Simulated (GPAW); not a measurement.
# carbon nanotube (5, 5); OH on top of one C, which is raised by 0.35 Å: current against bias, fitted and tested on a withheld row

System: carbon nanotube (5, 5); OH on top of one C, which is raised by 0.35 Å, 240 C, 1 O and 1 H in the cell. Cell as run: a = 14.780, b = 14.780, c = 29.514 Å, angles 90.0, 90.0, 90.0°, 242 atoms.

Method: GPAW LCAO, PAW setups; Landauer transmission from Green's functions with principal layers (ASE), zero bias; GPAW LCAO, PAW setups; Landauer transmission from Green's functions with principal layers (ASE), zero bias (GPAW 26.7.0). Settings shared by all rows: szp(dzp) basis, PBE, grid spacing 0.18 Å, smearing width 0.1 eV, energies (-3, 3, 0.075) eV, broadening 0.0001 eV, 1×1×3 SCF mesh, 15 k-points along the leads, period 7.37854 Å, temperature 77 K, collinear spin, repeats 2, starting moments on C, summing to 2.5 μB. The geometry was built from estimated bond lengths and not relaxed, so the numbers describe this model structure. The currents use the zero-bias T(E) throughout, which holds only while the bias is small against the distance to the nearest feature. One magnetic start was tried; another order may lie lower.

Current through one cell, from the zero-bias transmission. not self-consistent under bias; the bias window is split evenly.

Computed values, one withheld:

| bias (V) | current (μA) |
| --- | --- |
| 0.1 | 10.5 |
| 0.2 | 21.0 |
| 0.5 | 52.2 |
| 1 | 106.3 |
| 1.5 | ? |
| 2 | 234.6 |

Q: Choose a law, fit it, and give the withheld current (bias = 1.5 V).

**Law.** With a transmission fixed at zero bias and a window split evenly, the current is odd in the bias: the first term is the conductance and the next ones follow the change of the transmission across the window. In symbols, I = c1 V + c3 V³ + c5 V⁵, with current in μA.

**Fit.** Least squares on 5 rows gives c1 = 104.154, c3 = 1.7462 and c5 = 0.38511.

| bias (V) | computed | fit | computed − fit |
| --- | --- | --- | --- |
| 0.1 | 10.5 | 10.42 | 0.08 |
| 0.2 | 21.0 | 20.84 | 0.16 |
| 0.5 | 52.2 | 52.31 | -0.11 |
| 1 | 106.3 | 106.29 | 0.01 |
| 2 | 234.6 | 234.60 | 0.00 |

In this fit the linear term is a conductance of 1.34 G₀ (G₀ = 77.48 μS).

**Prediction.** At bias = 1.5 V the law predicts 165.05 μA. The computed value is 167.4 μA, 2.35 above the prediction (1.4 % of it). The row lies between fitted rows, so this is an interpolation. The miss is 25 times the rms residual of the fit, 0.09.

Cost of the run (GPAW, transmission, PBE, LCAO, spin-polarised, HC240O, 242 atoms, k-mesh 1×1×3, basis szp(dzp), transverse mesh 1×1): 2.6 h of wall time on 1 thread of Arm Neoverse V1, shared host.

[Hosts, paths, dates, database ids (printed as entryN), source tags and the programs' standing remarks are cut or masked in the printed files.]
